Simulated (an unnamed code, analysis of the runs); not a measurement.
# Scatterers in a linear Zr chain, part 3 of 7

Aim: how strongly do single defects scatter electrons in this chain?

unnamed code; DFT PBE, plane waves, PAW; relaxation of a chain's period (the session's first sound run).

So far. Step 3 (The wire at its relaxed period): At the computed energy nearest the Fermi level there are 6 spin-up and 4 spin-down channels, and the thermal average gives 4.97 G₀. Step 4 (Relaxation of the scattering region, 12 atoms): The largest force component on a free atom ends at 0.002 eV/Å, under the limit of 0.03. In ends nearest to Zr at 2.65 Å and Zr at 2.65 Å.

## (5) The open system, 12 atoms

This step: DFT PBE, plane waves, PAW; transmission of a junction in a chain (unnamed code).

The cell is now read as a scatterer between two semi-infinite leads, named by two sites one period apart. The scattering states in its self-consistent potential are matched to the leads' states at each energy. One point across is taken, as for a wire in vacuum.

Input file input.yaml:

```yaml
crystal:
  lattice:
    - [7.5, 0.0, 0.0]
    - [0.0, 7.5, 0.0]
    - [0.0, 0.0, 29.8683865768]
  atoms:
    - { symbol: Zr, position: [0.5, 0.5, 0.0], spin: 0.55 }
    - { symbol: Zr, position: [0.5, 0.5, 0.084990604], spin: 0.55 }
    - { symbol: Zr, position: [0.5, 0.5, 0.169981208], spin: 0.55 }
    - { symbol: Zr, position: [0.5, 0.5, 0.254971812], spin: 0.55 }
    - { symbol: Zr, position: [0.5, 0.5, 0.3368596507], spin: 0.23 }
    - { symbol: Zr, position: [0.5, 0.5, 0.4112359177], spin: 0.18 }
    - { symbol: In, position: [0.5, 0.5, 0.5] }
    - { symbol: Zr, position: [0.5, 0.5, 0.5887640823], spin: 0.18 }
    - { symbol: Zr, position: [0.5, 0.5, 0.6631403493], spin: 0.23 }
    - { symbol: Zr, position: [0.5, 0.5, 0.745028188], spin: 0.55 }
    - { symbol: Zr, position: [0.5, 0.5, 0.830018792], spin: 0.55 }
    - { symbol: Zr, position: [0.5, 0.5, 0.915009396], spin: 0.55 }
magnetization:
  spin_polarized: true
kpoints:
  mp_grid: { grid: [1, 1, 5] }
scf:
  occupations: { method: fermi_dirac, width: 0.05 }
hamiltonian:
  xc: pbe
output:
  transmission:
    e_range: [-2, 2]
    de: 0.035
    kmesh: [1, 1]
    reduced_basis: true
    leads: [[11, 0]]
  dos: { projected: true, e_range: [-4, 3] }
  write_potential: true
  write_density: true
  volumetric_format: npy
  elf: true
```

On the command line:

```console
> dft run input.yaml --threads 4 --pin off --max-ram 8192MiB --backend cpu --events-out ev --progress --plain --runs-dir out
```

Numbers of over 12 decimals in the logs are rounded to 6 here.

The program printed:

```text
[...]
Crystal: 12 atoms, lattice volume = 1680.097 Å³
Basis set: ecut = 420 eV, 32867 PW (Γ)
Bands: 90, of which v1, the nominal top of the filled ones, is band 73 counted from 1 (72 counted from 0)
Symmetry: 16 space group operations
[...]
k-points: 3 of 5
[...]
Starting moments: Σ|m| = 4.67 μB on 11 of 12 sites
[...]
SCF iter   1: F=—  HF=-51570.423598 eV  |F-HF|=—  |Δ(HF+E_count)|=         —  Δρ=1.77e-2 (↑1.69e-2 ↓1.77e-2)  dr2=4.62e1  dr2_m=1.26e-1  M=5.000 μB ∫|m|=5.001 μB  β_m=0.30  ethr=3.10e-3  ⟨swp⟩=7.0  Hψ=1872  notcnv=0
[...]
SCF iter  37: F=-51577.938201 eV  HF=-51577.938201 eV  |F-HF|=2.75e-9  |Δ(HF+E_count)|=   5.86e-9  Δρ=3.21e-7 (↑3.21e-7 ↓2.08e-7)  dr2=6.50e-9  dr2_m=7.71e-10  M=7.355 μB ∫|m|=7.366 μB  ethr=1.44e-11  ⟨swp⟩=1.7  Hψ=1460  notcnv=0
SCF 1 converged in 37 iterations: F = -51577.938201 eV  dr2 = 6.50e-9
[...]
transmission: 76 of 456 steps passed
transmission: 114 of 456 steps passed
[...]
transmission: 456 of 456 steps passed
WARN: The input density's exchange-correlation potential varies sharply where the density is thin. Do not read a vacuum level from v_tot or v_xc, or from such a field of the output density. On a cell that repeats whose density bears no net charge and no dipole along the vacuum's axis use v_es (v_loc + v_h of the components); under efield.dipole_correction with no amplitude use v_es + v_field, which holds any external [...]
SCF converged after 37 iterations
Magnetization: 7.3548 μB (76.1774 up, 68.8226 down)
Absolute magnetization: 7.3690 μB (∫|ρ↑−ρ↓|, with the PAW one-centre terms)
[...]
Per-site moments (μB) at R_I (Å): [(0.210419, 1.047145), (0.275232, 1.047145), (0.142396, 1.047145), (0.373227, 1.008916), (0.228217, 0.916368), (0.186849, 0.916368), (0.043834, 1.093636), (0.186849, 0.916368), (0.228217, 0.916368), (0.373227, 1.008916), (0.142396, 1.047145), (0.275232, 1.047145)]
Free energy (F): -51577.938201 eV
[...]
Internal energy: -51577.719468 eV  (E = F + TS)
E sigma→0 (E₀):  -51577.828835 eV
Entropy (-TS):   -0.218733 eV (-18.228 meV/atom)
Fermi energy:    -0.576024 eV
[...]
--- Band table (eV; the first three rows and the last of 6) ---
  k-point 0 ↑: bands = [... 69 lower, -0.9554, -0.8595, -0.8075, -0.7737, -0.7737, -0.7101, -0.7006, -0.6705, ... 13 higher]
  k-point 1 ↑: bands = [... 69 lower, -0.8588, -0.8091, -0.7911, -0.7084, -0.7001, -0.6749, -0.6749, -0.6713, ... 13 higher]
  k-point 2 ↑: bands = [... 69 lower, -0.8577, -0.8118, -0.7057, -0.6992, -0.6726, -0.5963, -0.5178, -0.5178, ... 13 higher]
  k-point 2 ↓: bands = [... 69 lower, -0.3717, -0.3136, -0.2928, -0.2558, -0.2187, -0.2022, -0.2022, -0.1589, ... 13 higher]
--- Transmission ---
  basis      : 497 plane waves across, 38 finite elements along
  points     : 1, standing for a mesh of 1 x 1
[...]
crystal 0  : Zr1, at the sites [11, 0], period 2.5385 Å, over 17.77 Å; its Hamiltonian steps by up to 91.8 meV: too much for a lead, lay more layers or, if its atoms are ordered, name the step of that order
[...]
filled         : 19.6 meV under the level at which it is neutral
    channels       : 6.000000e0 up, 4.000000e0 down
[...]
junction   : crystal 0 to crystal 0, 0.57 to 27.90 Å
    transmission   : 2.069221e0 up, 1.304819e0 down
    error estimate : 6.699211e-4 up, 2.260149e-4 down from the reduction of the transverse basis, at the most 5.592681e-3 at 1.745000 eV
    conductance    : 2.3378e14 S/m² at 300 K (2.3445e14 on every other energy)
    error estimate : 0.3 % from the energy spacing and 0.0 % from band edges of the leads and from resonances (wavevectors taken as independent; lower de), 0.0 % from the reduction of the transverse basis, 11.6 % from the steps of its leads' Hamiltonians or their offsets (lay more layers), 1.5 % from the distance to neutral
    resistance     : 2.7993e-3 Ω µm² beyond half of each lead's own
```

Wall time 1.8 min (4 threads of Intel Xeon Platinum 8488C (Sapphire Rapids), shared host); peak memory 3.6 GiB.

This step gave:

```yaml
energy_at_zero_smearing: -51577.8288 eV
total_moment: 7.355 μB
absolute_moment: 7.369 μB
transmission_at_the_energy_nearest_the_fermi_level_spin_up: 2.069
transmission_at_the_energy_nearest_the_fermi_level_spin_down: 1.305
step_of_the_lead_s_hamiltonian: 91.8 meV
conductance_of_the_junction: 1.697 G₀
```

Transmission against energy, zero at the Fermi level:

```
energy (eV)  spin up  spin down
     -2.000    0.420      0.161
     -1.895    0.548      0.234
     -1.790    0.679      0.335
     -1.685    0.820      0.475
     -1.615    0.883      0.589
     -1.510    0.623      0.960
     -1.405    0.840       1.15
     -1.300     1.06       1.19
     -1.195     1.04       1.14
     -1.090     1.02      0.967
     -0.985     1.01       1.10
     -0.915     1.01       1.10
     -0.810     1.04       1.06
     -0.705     1.11       1.00
     -0.600     1.25      0.949
     -0.495     1.45      0.919
     -0.390     1.67      0.921
     -0.285     1.85      0.962
     -0.215     1.94       1.01
     -0.110     2.01       1.13
     -0.005     2.07       1.30
      0.100     2.14       1.54
      0.205     2.25       1.84
      0.310     2.42       2.18
      0.415     2.58       2.50
      0.450     2.60       2.58
      0.485     2.59       2.63
      0.555     2.47       2.67
      0.590     2.36       2.67
      0.695     1.92       2.55
      0.800     1.50       2.31
      0.905     1.17       2.02
      1.010    0.945       1.70
      1.115    0.774       1.39
      1.185    0.681       1.21
      1.290    0.572      0.971
      1.395    0.505      0.802
      1.500    0.448      0.697
      1.605    0.447      0.646
      1.710    0.449      0.748
      1.745    0.450       1.95
      1.815    0.452      0.542
      1.885    0.457      0.542
```

Open channels of the lead against energy, zero at the Fermi level:

```
energy (eV)  spin up  spin down
     -2.000        1          1
     -1.790        1          1
     -1.615        3          1
     -1.405        3          3
     -1.195        4          3
     -0.985        4          3
     -0.810        4          4
     -0.600        4          4
     -0.390        4          4
     -0.215        5          4
     -0.005        6          4
      0.205        6          4
      0.415        6          6
      0.590        6          6
      0.800        6          6
      1.010        6          6
      1.185        6          6
      1.395        6          6
      1.605        4          6
      1.815        4          4
```

Projected DOS an atom over height of the atomic layer and energy from the Fermi level. Layers: Zr Zr Zr Zr Zr Zr In Zr Zr Zr Zr Zr (hydrogen named only where alone); broadened by a Gaussian of 0.15 eV, since few k-points sample the long cell.

Ten even steps from '_' (0.00 states/eV) to '@' (3.22 states/eV), each cell a mean:
```
__..__::__..__..__::__..
--==::++__::--::__++::==
**++++##::++**++::##++++
##@@##@@++@@##@@++@@##@@
@@@@@@@@##@@##@@##@@@@@@
%%@@%%%%++##++##++%%%%@@
%%##**@@**##--##**@@**##
**==**##--++::++--##**==
====++--::==::==::--++==
--**##--====..====--##**
**##**--++++::++++--**##
##**====%%**::**%%====**
++++==**@@**..**@@**==++
..::--****==..==****--::
..::::::::..__..::::::::
::....______________....
________________________
________________________
________________________
________________________
________________________
________________________
```
Columns: height of the atomic layer (Å) from 0 to 27.3 (not evenly spaced); rows upwards: energy from the Fermi level (eV) from -3.98 to 1.47.

Spin density in the ca plane at fractional y = 0.500, with atoms of Zr and In within 0.2 Å of it.

Values in units of 1e-2 e/Å³, 11 rows by 16 columns, each cell a mean:
```
0.0 0.0 0.1 0.1 0.1 0.1 0.1 0.0 0.0 0.0 0.0 0.0 0.1 0.1 0.1 0.1
0.1 0.1 0.2 0.2 0.2 0.2 0.2 0.1 0.1 0.1 0.1 0.1 0.2 0.2 0.2 0.2
0.3 0.6 0.9 0.9 1.0 0.8 0.8 0.5 0.3 0.3 0.3 0.5 0.8 0.8 1.0 0.9
0.6 2.1 3.4 2.3 3.9 2.1 3.1 1.8 0.8 0.8 0.8 1.8 3.1 2.1 3.9 2.3
0.3 4.9 7.0 2.7 7.6 2.0 5.6 2.8 0.6 0.4 0.6 2.8 5.6 2.0 7.6 2.7
1.2 4.9 5.9 1.9 4.1 1.2 3.2 1.8 0.1 0.5 0.1 1.8 3.2 1.2 4.1 1.9
0.4 4.3 6.7 2.9 7.8 2.4 5.9 3.0 0.8 0.5 0.8 3.0 5.9 2.4 7.8 2.9
0.6 1.5 2.3 1.9 2.6 1.7 2.1 1.3 0.7 0.7 0.7 1.3 2.1 1.7 2.6 1.9
0.3 0.4 0.6 0.6 0.6 0.6 0.5 0.3 0.2 0.2 0.2 0.3 0.5 0.6 0.6 0.6
0.1 0.1 0.1 0.2 0.2 0.1 0.1 0.1 0.1 0.0 0.1 0.1 0.1 0.1 0.2 0.2
0.0 0.0 0.1 0.1 0.1 0.1 0.0 0.0 0.0 0.0 0.0 0.0 0.0 0.1 0.1 0.1
```
Columns run along c (16.0 Å, from fractional 0.19 to 0.72 of the cell), rows up along a (7.5 Å). Atoms in or near the plane, at fractional coordinates: Zr at (0.25, 0.50), Zr at (0.34, 0.50), Zr at (0.41, 0.50), In at (0.50, 0.50), Zr at (0.59, 0.50), Zr at (0.66, 0.50).

Electrostatic potential energy in the ca plane at fractional y = 0.500, with atoms of Zr and In within 0.2 Å of it. With pseudopotentials it is smooth inside the atoms' cores, unlike the true potential.

Values in eV, 11 rows by 16 columns, each cell a mean:
```
  3   3   3   3   3   3   3   3   3   3   3   3   3   3   3   3
  3   3   3   3   3   3   3   3   3   3   3   3   3   3   3   3
  2   2   1   2   1   2   1   2   2   2   2   2   1   2   1   2
 -2  -3  -6  -1  -6  -2  -5  -3   0  -4   0  -3  -5  -2  -6  -1
-16 -27 -40 -11 -46 -18 -40 -26 -11 -35 -11 -26 -40 -18 -46 -11
-27 -42 -58 -19 -65 -31 -58 -41 -18 -45 -18 -41 -58 -31 -65 -19
-10 -17 -27  -7 -31 -12 -27 -17  -6 -26  -6 -17 -27 -12 -31  -7
  0  -1  -2   0  -2   0  -2  -1   1  -1   1  -1  -2   0  -2   0
  2   2   2   2   2   3   2   2   3   2   3   2   2   3   2   2
  3   3   3   3   3   3   3   3   3   3   3   3   3   3   3   3
  3   3   3   3   3   3   3   3   3   3   3   3   3   3   3   3
```
Columns run along c (16.0 Å, from fractional 0.19 to 0.72 of the cell; values clipped at the 3rd and 97th percentile), rows up along a (7.5 Å). Atoms in or near the plane, at fractional coordinates: Zr at (0.25, 0.50), Zr at (0.34, 0.50), Zr at (0.41, 0.50), In at (0.50, 0.50), Zr at (0.59, 0.50), Zr at (0.66, 0.50).

Valence density in the ca plane at fractional y = 0.500, with atoms of Zr and In within 0.2 Å of it. It is the smooth field of the valence electrons, not physical close to the nuclei.

Values in units of 1e0 e/Å³, 11 rows by 16 columns, each cell a mean:
```
0.0 0.0 0.0 0.0 0.0 0.0 0.0 0.0 0.0 0.0 0.0 0.0 0.0 0.0 0.0 0.0
0.0 0.0 0.0 0.0 0.0 0.0 0.0 0.0 0.0 0.0 0.0 0.0 0.0 0.0 0.0 0.0
0.0 0.0 0.0 0.0 0.0 0.0 0.0 0.0 0.0 0.0 0.0 0.0 0.0 0.0 0.0 0.0
0.1 0.2 0.2 0.1 0.2 0.2 0.2 0.1 0.1 0.2 0.1 0.1 0.2 0.2 0.2 0.1
0.9 1.4 2.1 0.6 2.5 1.0 2.2 1.4 0.6 3.3 0.6 1.4 2.2 1.0 2.5 0.6
1.5 2.4 3.2 1.0 3.7 1.8 3.3 2.3 1.1 8.1 1.1 2.3 3.3 1.8 3.7 1.0
0.5 0.9 1.3 0.4 1.6 0.6 1.4 0.8 0.4 1.6 0.4 0.8 1.4 0.6 1.6 0.4
0.1 0.1 0.1 0.1 0.1 0.1 0.1 0.1 0.1 0.1 0.1 0.1 0.1 0.1 0.1 0.1
0.0 0.0 0.0 0.0 0.0 0.0 0.0 0.0 0.0 0.0 0.0 0.0 0.0 0.0 0.0 0.0
0.0 0.0 0.0 0.0 0.0 0.0 0.0 0.0 0.0 0.0 0.0 0.0 0.0 0.0 0.0 0.0
0.0 0.0 0.0 0.0 0.0 0.0 0.0 0.0 0.0 0.0 0.0 0.0 0.0 0.0 0.0 0.0
```
Columns run along c (16.0 Å, from fractional 0.19 to 0.72 of the cell), rows up along a (7.5 Å). Atoms in or near the plane, at fractional coordinates: Zr at (0.25, 0.50), Zr at (0.34, 0.50), Zr at (0.41, 0.50), In at (0.50, 0.50), Zr at (0.59, 0.50), Zr at (0.66, 0.50).

By hand: the program gives 2.3378 × 10^14 S/m² over the cell's cross-section of 56.25 Å² = 5.625 × 10^-19 m², so one cell conducts 1.315 × 10^-4 S. Divided by G0 = 2e²/h = 7.748 × 10^-5 S this is 1.70 G0, a resistance of 7.60 kΩ.

The conductance is 1.70 G₀, with 6 spin-up and 4 spin-down channels open in the lead. The lead's Hamiltonian steps by 91.8 meV, which the program calls too much for a lead. The largest term of the program's error estimate is 12 %.

## (6) Conductance and thermopower from T(E), 12 atoms

This step: Landauer integrals over the computed T(E), interpolated linearly between its energies (analysis of the runs above).

Conductance and thermopower are moments of T(E) over the thermal window; sliding the window along E stands for a gate that leaves T(E) rigid.

Numbers from this step:

```yaml
conductance_at_300_k_interpolated_from_t_e: 1.698 G₀
thermopower_at_300_k: -5.538 μV/K
lorenz_number_over_l0: 1.005
spin_polarisation_of_the_transmission: 22.35 %
```

T(E) held rigid; rough near sharp steps of T(E). Conductance at 300 K against shift of the leads' level:

```
shift of the leads' level (eV)  conductance at 300 K (G₀)
                          -1.6                      0.735
                          -1.4                      0.958
                          -1.2                       1.09
                          -1.0                      0.990
                          -0.8                       1.05
                          -0.6                       1.11
                          -0.4                       1.29
                          -0.2                       1.49
                           0.0                       1.70
                           0.2                       2.04
                           0.4                       2.50
                           0.6                       2.47
                           0.8                       1.91
                           1.0                       1.35
                           1.2                      0.921
                           1.4                      0.654
                           1.6                      0.556
```

T(E) held rigid; rough near sharp steps of T(E). Table of thermopower at 300 K by shift of the leads' level:

shift of the leads' level (eV), thermopower at 300 K (μV/K) and a bar from the least value:
```
     -1.6       -6.8 ############
     -1.4      -21.2 
     -1.2        4.1 #####################
     -1.0      -11.3 ########
     -0.8       -0.1 ##################
     -0.6       -4.1 ###############
     -0.4       -6.0 #############
     -0.2       -4.5 ##############
      0.0       -5.5 #############
      0.2       -7.8 ###########
      0.4       -5.1 ##############
      0.6        5.9 #######################
      0.8       11.7 ############################
      1.0       13.4 #############################
      1.2       14.3 ##############################
      1.4       10.2 ###########################
      1.6       -2.1 ################
```

The two levels move by half the bias each and T(E) is held rigid. Table of current from the zero-bias T(E) by bias:

```
bias (V)  current from the zero-bias T(E) (μA)
   0.000                                     0
   0.100                                  13.2
   0.200                                  26.4
   0.300                                  39.8
   0.400                                  53.3
   0.500                                  67.1
   0.600                                  81.2
   0.700                                  95.6
   0.800                                   110
   0.900                                   125
   1.000                                   139
   1.100                                   154
   1.200                                   168
   1.300                                   182
   1.400                                   195
   1.500                                   207
   1.600                                   219
   1.700                                   230
   1.800                                   241
   1.900                                   251
   2.000                                   260
```

By hand, Mott's formula: S = −(π²k²T/3e) d ln T/dE, and π²k²T/3e = 7.33 μV/K × eV at 300 K. The computed T is 3.22 at -0.075 eV and 3.57 at +0.065 eV (both spins added), so d ln T/dE ≈ 0.739 per eV and S ≈ -5.42 μV/K, against -5.54 from the integrals.

The thermopower is -5.54 μV/K. The Lorenz ratio is 1.01, where the Wiedemann-Franz law gives 1. Moving the level by up to 0.1 eV either way gives -6.8 to -4.7 μV/K.

[end of part 3 of 7]

[Logs are printed without paths, hosts, clocks, repeated set-up lines and the standing remarks that a program may print on its own settings, such as how far it seeks lower states.]

[Hosts, paths, dates, database ids (printed as entryN), source tags and the programs' standing remarks are cut or masked in the printed files.]
